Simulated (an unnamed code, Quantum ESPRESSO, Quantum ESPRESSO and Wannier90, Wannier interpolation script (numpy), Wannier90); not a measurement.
# Berry curvature and Hall response of 1 ML Co on Mo(110), 1 substrate layers

How large a transverse current does the Berry curvature of 1 ML Co on Mo(110), 1 substrate layers drive, and how does it follow the filling?

Main program and level: Quantum ESPRESSO and Wannier90; PBE, plane waves, spinors with spin–orbit coupling; Wannier interpolation.

Report form: the programs' logs are mostly left out.

## 1. Starting point

The cell holds 2 atoms: 1 Mo and 1 Co. Its edges and angles: a = 2.725 Å, b = 2.725 Å, c = 16.086 Å, α = 90.0°, β = 90.0°, γ = 109.5°. pseudomorphic film on a typed substrate lattice, hard-sphere layer spacings, unrelaxed, 14 A of vacuum. Vacuum lies along c.

 

## 2. SCF on spinors

Without spin–orbit coupling the anomalous Hall conductivity of a collinear magnet vanishes, so the run uses two-component states. It also sets the energy scale for the windows of the Wannier step. With the coupling on, the direction of the moments lowers the symmetry and decides which components may be finite.

Starting order: parallel moments, majority spin along (0.00, 0.00, 1.00).

Contents of scf.in:

```
&control
  calculation = 'scf', prefix = 'w', outdir = './tmp', pseudo_dir = './pseudo'
/
&system
  ibrav = 0, nat = 2, ntyp = 2
  ecutwfc = 82
  occupations = 'smearing', smearing = 'fd', degauss = 0.003675
  nbnd = 55
  noncolin = .true., lspinorb = .true.
  starting_magnetization(2) = 0.176, angle1(2) = 0.0000, angle2(2) = 0.0000
/
&electrons
  conv_thr = 1e-09, mixing_beta = 0.4, mixing_mode = 'plain', electron_maxstep = 100
/
CELL_PARAMETERS angstrom
 1.57341500 -2.22514500 0.00000000
 1.57341500 2.22514500 0.00000000
 0.00000000 0.00000000 16.08569800
ATOMIC_SPECIES
 Mo 1.0 Mo.upf
 Co 1.0 Co.upf
ATOMIC_POSITIONS crystal
 Mo 0.00000000 0.00000000 0.43516900
 Co 0.50000000 0.50000000 0.56483100
K_POINTS automatic
 8 8 1 0 0 0
```

Started as:

```
$ OMP_NUM_THREADS=1 mpirun -n 2 pw.x -nk 2 -in scf.in > scf.out
```

The job ended after 7.2 min (2 MPI ranks of Arm Neoverse V1, shared host; 14 min of CPU time).

Read from the output:

```yaml
fermi_energy: 1.377 eV
magnetization: 0, 0, 1.8 μB
absolute_magnetization: 2.1 μB
```

Spin moment in the sphere by atom:

| atom | x (μB) | y (μB) | z (μB) | size |
| --- | --- | --- | --- | --- |
| Mo1 | 0.00 | 0.00 | 0.03 | 0.03 |
| Co2 | 0.00 | 0.00 | 1.81 | 1.81 |

The run ends ferromagnetic, in the typed pattern.

## 3. States along a path

A path that lies mostly off the mesh serves as the test of the interpolation.

Contents of bands.in:

```
&control
  calculation = 'bands', prefix = 'w', outdir = './tmp', pseudo_dir = './pseudo', verbosity = 'low'
/
&system
  ibrav = 0, nat = 2, ntyp = 2
  ecutwfc = 82
  occupations = 'smearing', smearing = 'fd', degauss = 0.003675
  nbnd = 55
  noncolin = .true., lspinorb = .true.
  starting_magnetization(2) = 0.176, angle1(2) = 0.0000, angle2(2) = 0.0000
/
&electrons
  conv_thr = 1e-09, mixing_beta = 0.4, mixing_mode = 'plain', electron_maxstep = 100, diago_full_acc = .true.
/
CELL_PARAMETERS angstrom
 1.57341500 -2.22514500 0.00000000
 1.57341500 2.22514500 0.00000000
 0.00000000 0.00000000 16.08569800
ATOMIC_SPECIES
 Mo 1.0 Mo.upf
 Co 1.0 Co.upf
ATOMIC_POSITIONS crystal
 Mo 0.00000000 0.00000000 0.43516900
 Co 0.50000000 0.50000000 0.56483100
K_POINTS crystal_b
6
 0.00000000 0.00000000 0.00000000 10
 0.50000000 -0.50000000 0.00000000 10
 0.62500002 -0.37499998 0.00000000 10
 0.37499998 0.37499998 0.00000000 10
 0.00000000 0.00000000 0.00000000 10
 0.50000000 0.00000000 0.00000000 10
```

Started as:

```
$ OMP_NUM_THREADS=1 mpirun -n 2 pw.x -nk 2 -in bands.in > bands.out
```

Run time: 6.9 min. Hardware: 2 MPI ranks; 14 min of CPU time.

## 4. States on the Wannier mesh

This interface needs every point of a uniform mesh, without symmetry, and many empty states for the outer window.

Contents of nscf.in:

```
&control
  calculation = 'nscf', prefix = 'w', outdir = './tmp', pseudo_dir = './pseudo', verbosity = 'low'
/
&system
  ibrav = 0, nat = 2, ntyp = 2
  ecutwfc = 82
  occupations = 'smearing', smearing = 'fd', degauss = 0.003675
  nbnd = 176
  noncolin = .true., lspinorb = .true.
  starting_magnetization(2) = 0.176, angle1(2) = 0.0000, angle2(2) = 0.0000
  nosym = .true., noinv = .true.
/
&electrons
  conv_thr = 1e-09, mixing_beta = 0.4, mixing_mode = 'plain', electron_maxstep = 100, diago_full_acc = .true.
/
CELL_PARAMETERS angstrom
 1.57341500 -2.22514500 0.00000000
 1.57341500 2.22514500 0.00000000
 0.00000000 0.00000000 16.08569800
ATOMIC_SPECIES
 Mo 1.0 Mo.upf
 Co 1.0 Co.upf
ATOMIC_POSITIONS crystal
 Mo 0.00000000 0.00000000 0.43516900
 Co 0.50000000 0.50000000 0.56483100
K_POINTS crystal
25
 0.0000000000 0.0000000000 0.0000000000 0.04000000
 0.0000000000 0.2000000000 0.0000000000 0.04000000
 0.0000000000 0.4000000000 0.0000000000 0.04000000
 ... (the rest of the uniform mesh)
```

Started as:

```
$ OMP_NUM_THREADS=1 mpirun -n 2 pw.x -nk 2 -in nscf.in > nscf.out
```

Elapsed: 18 min, on 2 MPI ranks.

## 5. Overlaps, projections and spin matrices

Overlaps between neighbouring points give spreads and the position operator; the spin matrices serve the spin current.

Contents of pw2wan.in:

```
&inputpp
  outdir = './tmp', prefix = 'w', seedname = 'w'
  write_mmn = .true., write_amn = .true., write_spn = .true., spn_formatted = .true.
/
```

Started as:

```
$ OMP_NUM_THREADS=1 mpirun -n 2 pw2wannier90.x -in pw2wan.in > pw2wannier90.out
```

Run time: 2.2 min. Hardware: 2 MPI ranks.

## 6. Wannier90

The subspace is chosen for smoothness across the zone with the frozen states kept; with no localisation steps the functions are the projections of the trial orbitals on that subspace.

Contents of w.win:

```
num_wann = 36
num_bands = 160
exclude_bands = 1-16
dis_win_max = 39.85
dis_froz_max = 4.38
dis_num_iter = 40
dis_conv_tol = 1e-7
dis_mix_ratio = 0.8
num_iter = 0
conv_tol = 1e-6
conv_window = 4
num_print_cycles = 50
guiding_centres = true
spinors = true
spn_formatted = true
write_u_matrices = true
begin projections
f=0.000000,0.000000,0.435169:s;p;d
f=0.500000,0.500000,0.564831:s;p;d
end projections
begin unit_cell_cart
ang
 1.57341500 -2.22514500 0.00000000
 1.57341500 2.22514500 0.00000000
 0.00000000 0.00000000 16.08569800
end unit_cell_cart
begin atoms_frac
Mo 0.00000000 0.00000000 0.43516900
Co 0.50000000 0.50000000 0.56483100
end atoms_frac
mp_grid = 5 5 1
begin kpoints
 0.0000000000 0.0000000000 0.0000000000
 0.0000000000 0.2000000000 0.0000000000
 0.0000000000 0.4000000000 0.0000000000
 ... (the rest of the uniform mesh)
end kpoints
```

Started as:

```
$ OMP_NUM_THREADS=1 mpirun -n 2 wannier90.x w > wannier90.out
```

Wannier90's subspace iteration was stopped at its cap, which is common practice; the check of the interpolation is the first test of the model.

This step gave:

- gauge-invariant spread: 28.72 Å²
- diagonal spread: 0.06692 Å²
- off-diagonal spread: 21.33 Å²
- total spread: 50.12 Å²

## 7. Check of the interpolation

Before any sum the model is held against the path.

Contents of w.win:

```
(the same file with)
geninterp = true
```

Started as:

```
$ OMP_NUM_THREADS=1 postw90.x w > geninterp.out
```

Wannier model against the run's bands. The electronic bands at the labelled points (eV, zero at the Fermi level; # counts the bands kept):

| point | #12 | #13 | #14 | #15 | #16 | #17 | #18 | #19 |
| --- | --- | --- | --- | --- | --- | --- | --- | --- |
| Γ | -1.06 | -0.80 | -0.75 | -0.67 | -0.58 | 0.22 | 0.34 | 0.97 |
| halfway | -0.83 | -0.57 | -0.54 | -0.44 | -0.15 | 0.13 | 0.37 | 0.51 |
| Y | -0.46 | 0.25 | 0.58 | 0.73 | 0.94 | 1.17 | 1.66 | 2.61 |
| halfway | -0.48 | 0.07 | 0.25 | 0.49 | 0.82 | 1.17 | 1.69 | 2.14 |
| C0 | -0.59 | -0.41 | -0.37 | 0.13 | 0.70 | 1.05 | 1.08 | 1.39 |
| halfway | -0.52 | -0.27 | 0.02 | 0.13 | 0.48 | 1.75 | 1.96 | 2.06 |
| Σ0 | -0.59 | -0.41 | -0.37 | 0.13 | 0.70 | 1.05 | 1.08 | 1.39 |
| halfway | -1.33 | -1.22 | -1.17 | -0.51 | -0.12 | 0.24 | 0.52 | 0.98 |
| Γ | -1.06 | -0.80 | -0.75 | -0.67 | -0.58 | 0.22 | 0.34 | 0.97 |
| halfway | -1.19 | -0.97 | -0.92 | -0.53 | 0.07 | 0.10 | 0.47 | 0.83 |
| S | -0.52 | -0.27 | 0.02 | 0.13 | 0.48 | 1.75 | 1.96 | 2.06 |

The same for DFT:

| point | #12 | #13 | #14 | #15 | #16 | #17 | #18 | #19 |
| --- | --- | --- | --- | --- | --- | --- | --- | --- |
| Γ | -1.06 | -0.80 | -0.75 | -0.67 | -0.58 | 0.22 | 0.34 | 0.97 |
| Y | -0.45 | 0.26 | 0.56 | 0.71 | 0.92 | 1.16 | 1.65 | 2.41 |
| C0 | -0.59 | -0.41 | -0.37 | 0.13 | 0.69 | 1.04 | 1.08 | 1.38 |
| Σ0 | -0.59 | -0.41 | -0.37 | 0.13 | 0.69 | 1.04 | 1.08 | 1.38 |
| Γ | -1.06 | -0.80 | -0.75 | -0.67 | -0.58 | 0.22 | 0.34 | 0.97 |
| S | -0.59 | -0.34 | 0.00 | 0.12 | 0.48 | 1.64 | 1.95 | 2.01 |

Numbers from this step:

```
miss along the path near the Fermi energy, r.m.s.  : 0.0171 eV
miss along the path near the Fermi energy, largest : 0.0913 eV
```

## 8. Hall conductivity by postw90

postw90 sums the same curvature point by point at zero temperature, here on a coarse mesh as a check of size and sign.

Contents of w.win:

```
(the same file with)
berry = true
berry_task = ahc
berry_kmesh = 60 60 1
berry_curv_adpt_kmesh = 3
berry_curv_adpt_kmesh_thresh = 100
fermi_energy_min = 0.3766
fermi_energy_max = 2.3766
fermi_energy_step = 0.1
```

Started as:

```
$ OMP_NUM_THREADS=1 mpirun -n 2 postw90.x w > ahc.out
```

T = 0 K, mesh [60, 60, 1]. The anomalous Hall conductivity, xy by shift of the Fermi energy, zero at the Fermi energy typed for the model:

| shift of the Fermi energy (eV) | anomalous Hall conductivity, xy (e²/h) |
| --- | --- |
| -1.000 | 0.039 |
| -0.900 | -0.204 |
| -0.800 | -0.851 |
| -0.700 | -0.864 |
| -0.600 | 0.267 |
| -0.500 | 1.19 |
| -0.400 | 0.837 |
| -0.300 | 0.791 |
| -0.200 | 0.673 |
| -0.100 | 0.547 |
| 0.000 | 0.14 |
| 0.100 | -0.476 |
| 0.200 | -0.047 |
| 0.300 | -0.32 |
| 0.400 | 1.76 |
| 0.500 | 0.06 |
| 0.600 | 0.241 |
| 0.700 | 0.808 |
| 0.800 | 0.465 |
| 0.900 | 0.08 |
| 1.000 | -0.03 |

The scan is centred on the Fermi energy typed for the model. At zero temperature and on this coarse mesh it is a rough check: at zero shift it gives 0.140 against -0.029 from the script's dense sum, the other sign, so this small value isn't confirmed.

## 9. Sums over the zone

The Berry curvature peaks sharply where spin–orbit coupling splits states near the Fermi energy, so the sum is repeated on finer meshes, and a temperature smooths the occupation step.

A script takes Wannier90's subspace and gauge as they are, with no iterations of its own, and reads the exact spin matrices. Pairs of states closer than 0.02 eV are damped in the spin and orbital sums (the key broadening serves the optics alone). Meshes are rounded to multiples of the Wannier mesh, and the results are averaged over the point group, which imposes its zeros and equalities. The key l_leaves_out drops the listed p shells from the orbital operator. The cell holds 16.1 Å along the normal, vacuum included. Logs give S/cm of that cell; tables and results give the sheet's conductance, and components with a current or field along the normal have no meaning. The axis is that of the majority spin, which the programs print as a positive magnetization.

Contents of berry.in:

```
seed = w
model = wannier90
reduce_mesh = true
fermi_energy = 1.37659
temperature = 300
threads = 2
electrons = 15
moments = -0.000 0.000 0.030  0.000 -0.000 1.813
meshes = 50 50 1  100 100 1  155 155 1
outer_window = -4.9 39.85
frozen_window = -4.9 4.38
l_leaves_out = 2 5  # p shells of the metals
broadening = 0.05
plane = -0.5 -0.5 -0.0  1 0 0  0 1 0
plane_points = 61
node_window = 0.2
node_mesh = 14
```

Started as:

```
$ python berry.py berry.in
```

Elapsed: 26 s, on 2 threads; peak memory 0.43 GiB.

The model follows the run's bands within 1.5 eV of the Fermi energy to 17 meV r.m.s. and 91 meV at worst, inside the 50 and 400 meV that were set as limits.

On the meshes from coarse to fine the Hall conductance at 300 K reads -0.230, 0.054 and -0.029 e²/h. The value is small, and the last step changes it by about 0.08.

On the meshes from coarse to fine the spin Hall component z:xy at 300 K reads -0.030, -0.147 and -0.135 (hbar/e) e²/h. The last step changes it by about 8 %.

T = 300 K, mesh [155, 155, 1]. Anomalous Hall conductivity, xy against shift of the Fermi energy, zero at the neutral filling:

| shift of the Fermi energy (eV) | anomalous Hall conductivity, xy (e²/h) |
| --- | --- |
| -1.50 | -0.861 |
| -1.40 | 0.019 |
| -1.30 | -0.804 |
| -1.20 | 0.019 |
| -1.10 | 0.411 |
| -1.00 | -0.124 |
| -0.90 | -0.426 |
| -0.80 | -1.34 |
| -0.65 | 0.236 |
| -0.55 | 1.13 |
| -0.45 | 1.07 |
| -0.35 | 0.989 |
| -0.25 | 0.913 |
| -0.15 | 0.642 |
| -0.05 | 0.277 |
| 0.00 | -0.029 |
| 0.05 | -0.319 |
| 0.15 | -0.238 |
| 0.25 | -0.387 |
| 0.35 | 0.65 |
| 0.45 | 0.498 |
| 0.55 | 0.101 |
| 0.65 | 0.445 |
| 0.80 | 0.714 |
| 0.90 | 0.605 |
| 1.00 | 0.718 |
| 1.10 | 0.527 |
| 1.20 | 0.3 |
| 1.30 | 0.069 |
| 1.40 | -0.288 |
| 1.50 | -0.32 |

T = 300 K, mesh [155, 155, 1]. Table of spin Hall conductivity, z:xy by shift of the Fermi energy, zero at the neutral filling:

shift of the Fermi energy (eV), spin Hall conductivity, z:xy ((hbar/e) e²/h) and a bar from the least value:
```
    -1.50     -0.197 ##################
    -1.40     -0.585 #########
    -1.35     -0.818 ###
    -1.25     -0.728 #####
    -1.20     -0.362 ##############
    -1.10     -0.156 ###################
    -1.00     -0.332 ###############
    -0.95     -0.384 ##############
    -0.85     -0.484 ###########
    -0.75     -0.948 
    -0.70     -0.764 ####
    -0.60     -0.549 ##########
    -0.55     -0.460 ############
    -0.45     -0.168 ###################
    -0.35     -0.127 ####################
    -0.30     -0.196 ##################
    -0.20     -0.319 ###############
    -0.10     -0.276 ################
    -0.05     -0.172 ###################
     0.00     -0.135 ####################
     0.05     -0.175 ###################
     0.10     -0.299 ################
     0.20     -0.287 ################
     0.30     -0.517 ###########
     0.35     -0.687 ######
     0.45     -0.356 ##############
     0.55     -0.279 ################
     0.60     -0.122 ####################
     0.70      0.279 ##############################
     0.75      0.212 ############################
     0.85      0.152 ###########################
     0.95      0.181 ############################
     1.00     -0.010 #######################
     1.10     -0.638 ########
     1.20     -0.509 ###########
     1.25     -0.233 #################
     1.35     -0.174 ###################
     1.40     -0.046 ######################
     1.50      0.041 ########################
```

Sign(Ω) log10(1 + |Ω|/Å²), Ω along z of the filled states over k along [1.0, 0.0, 0.0] and k along [0.0, 1.0, 0.0].

Ten even steps from '0' (-0.93) to '9' (1.35), each cell a mean:
```
444443343355445654595442344444
444444343345444675455474344444
444443223334444454444444444444
444453113444444444433443344444
333211223444444333333343334423
434212200433333444333333334664
333334324513333444323333333344
543334432123333234412334433346
554444433333332012353334444434
444444443333333211124443444754
554443433333333321012443444565
565444344310223332333334344455
557444344431112334433344444455
644443333353200244433334444467
965433333214421333321234444448
444444333323443333325423443344
465444433343444333334002212434
324433333444333444444322112333
444443333344444444444311354444
444444443334454444443332344444
444443474333575445543444444444
444443244464456555785443344444
```
Columns: k along [1.0, 0.0, 0.0] from -0.5 to 0.5; rows upwards: k along [0.0, 1.0, 0.0] from -0.5 to 0.5.

## 10. What came out

```json
{
  "state": "ferromagnetic",
  "anomalous Hall conductivity at 300 K, σ_xy": "-0.029 e²/h",
  "anomalous Nernst conductivity at 300 K": "1.9 nA/K, in doubt",
  "spin Hall conductivity z:xy (spin:current,field) at 300 K": "-0.135 (hbar/e) e²/h",
  "Wannier functions": "36, miss along the path 17 meV r.m.s. near the Fermi energy"
}
```

**Reading.** At 300 K the intrinsic Hall conductivity of the sheet is -0.029 e²/h (in doubt, see below). The spin Hall conductivity z:xy is -0.135 (hbar/e) e²/h. Within ±1.0 eV this spin Hall component is largest in size, about -0.95, with the Fermi energy shifted by -0.75 eV, and it changes sign in that range; away from zero shift the mesh wasn't checked. In doubt: the Hall value (not converged in the mesh), the Nernst value (the coarsest mesh lies far off, so two meshes alone agree; on a common mesh the model from a second program gives 1.16 against 1.86 for one component) and the spin Hall value (on the coarsest mesh the averaging over the point group removed a part that isn't small against it). A shift of the Fermi energy by ±0.1 eV moves the largest component between -0.426 and 0.456 e²/h, so doping, disorder or another functional can change it much. The curve is so steep there that the model's miss of 17 meV alone stands for about 0.10 e²/h. The curvature is concentrated in small spots (up to 717 Å² on the map), which is why the sums need dense meshes. In the results only the spin Hall component with the spin along the moments is given; where spin–orbit splittings are small, it also hangs on the damping of close pairs (0.02 eV here). Only the intrinsic part is computed; wherever there are carriers, scattering adds side-jump and skew parts of either sign. The typed magnetic state was kept; it was not shown to be the lowest, and a real sample may order otherwise. The atoms were not relaxed.

[Logs and program files are shortened in this print: banners, set-up blocks, solver, clock and traceback lines can be left out without a mark of their own.]

[Logs are printed without paths, hosts, clocks, repeated set-up lines and the standing remarks that a program may print on its own settings, such as how far it seeks lower states.]

[Hosts, paths, dates, database ids (printed as entryN), source tags and the programs' standing remarks are cut or masked in the printed files.]

[Where a cell is said to come from a database of computed structures, the database is the Materials Project.]

[Lattice constants of own cells that a recipe calls measured were typed without a cited source.]

[This study's Quantum ESPRESSO runs used version 7.5.]
